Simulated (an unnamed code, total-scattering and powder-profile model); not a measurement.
**Reading a pair distribution function**

The sample is crystalline Zn2Ni. G(r) = 4πr[ρ(r) − ρ₀] is calculated in real space: each pair gives a Gaussian of variance (Ui + Uj)(1 − δ₂/r² + Qbroad²r²) and weight bi bj/⟨b⟩², damped by exp(−(Qdamp r)²/2) and cut at Qmax. Settings: X-ray weights (bi = Z), Uiso Zn 0.007, Ni 0.0066 Å², Qmax 18 Å⁻¹, Qdamp 0.03 Å⁻¹, Qbroad 0 Å⁻¹, δ₂ 0 Å², r up to 15.0 Å.

r (Å), G (Å⁻²) and a bar:
```
     1.00      -0.99 ##########
     1.20      -1.27 ##########
     1.40      -1.42 #########
     1.60      -1.64 #########
     1.80      -1.90 #########
     2.00      -1.94 #########
     2.20      -1.85 #########
     2.40       4.41 #################
     2.60       5.22 ###################
     2.80       3.03 ################
     3.00       1.33 #############
     3.20      -2.66 ########
     3.40      -3.51 #######
     3.60      -3.56 #######
     3.80      -3.24 #######
     4.00       2.41 ###############
     4.20       2.17 ##############
     4.40      -3.63 ######
     4.60      -0.48 ###########
     4.80      11.01 ###########################
     5.00       4.99 ##################
     5.20      -2.88 #######
     5.40      -5.66 ####
     5.60      -4.20 ######
     5.80      -3.27 #######
     6.00      -4.81 #####
     6.20       2.39 ###############
     6.40      12.65 #############################
     6.60       0.93 #############
     6.80      -4.97 #####
     7.00       0.57 ############
     7.20       0.26 ############
     7.40       1.93 ##############
     7.60       1.96 ##############
     7.80      -5.53 ####
     8.20      -4.15 ######
     8.40       1.34 #############
     8.60      13.53 ##############################
     8.80       2.78 ###############
     9.00      -2.80 ########
     9.20      -3.06 #######
     9.40       0.84 #############
     9.60       2.41 ###############
     9.80      -5.35 ####
    10.00      -6.63 ##
    10.20       0.11 ############
    10.40       4.98 ##################
    10.60      -0.72 ##########
    10.80       1.88 ##############
    11.00       8.52 #######################
    11.20       3.08 ################
    11.40      -6.29 ###
    11.60      -8.32 
    11.80       0.41 ############
    12.00       1.08 #############
    12.20      -1.63 #########
    12.40       1.13 #############
    12.60       4.17 #################
    12.80      -2.39 ########
    13.00      -0.81 ##########
    13.20       8.54 #######################
    13.40      -0.48 ###########
    13.60       0.02 ###########
    13.80      -4.72 #####
    14.00      -7.61 #
    14.20      -2.46 ########
    14.40       3.43 ################
    14.60       3.03 ################
    14.80       5.12 ##################
    15.00       4.34 #################
```

**Question.** Assign the peaks at low r and give the coordination.

| maximum (Å) | G (Å⁻²) | heaviest pairs near it |
| --- | --- | --- |
| 2.51 | 6.5 | Zn–Ni 2.466 Å, 4 per Zn on average; Zn–Zn 2.614 Å, 4 per Zn on average |
| 4.09 | 3.9 | Zn–Ni 4.184 Å, 4 per Zn on average; Zn–Zn 4.007 to 4.066 Å, 8 per Zn on average; Ni–Ni 4.066 Å, 4 per Ni on average |

Weights bi bj/⟨b⟩² an atom pair: Zn–Zn 1.05, Zn–Ni 0.98, Ni–Ni 0.91.

Further pairs under 3.3 Å, not among the heaviest above: Zn–Zn 2.791 Å, 1 per Zn; Zn–Zn 2.875 Å, 4 per Zn; Ni–Ni 2.875 Å, 4 per Ni; Zn–Ni 3.039 Å, 1 per Zn.

Some elements scatter nearly alike (Zn and Ni), so their split among the neighbours comes from the model, not from G(r).

Below the shortest distance G follows −4πρ₀r with ρ₀ = 0.0818 Å⁻³, a slope of -1.028 Å⁻³. The cut at Qmax adds ripples of period 2π/Qmax = 0.35 Å.

The structure:

Space group I4/mmm (no. 139), a = 2.8751 Å, c = 8.8697 Å.

```csv
site,atom,x,y,z
4e,Zn,1/2,1/2,0.1573
2a,Ni,0,0,0
```

The structure is made up (other elements in a known structure type) and was relaxed with DFT (PBEsol) in that symmetry; it need not be stable.

Cost of the run (unnamed code, cell relaxation, PBEsol, spin-polarised, Zn2Ni, 3 atoms, k-mesh 11×11×11, cutoff 420 eV): 71 s of wall time on 4 threads of Arm Neoverse V2, shared host.

[Logs are printed without paths, hosts, clocks, repeated set-up lines and the standing remarks that a program may print on its own settings, such as how far it seeks lower states.]

[A formula made up here can match a known compound.]
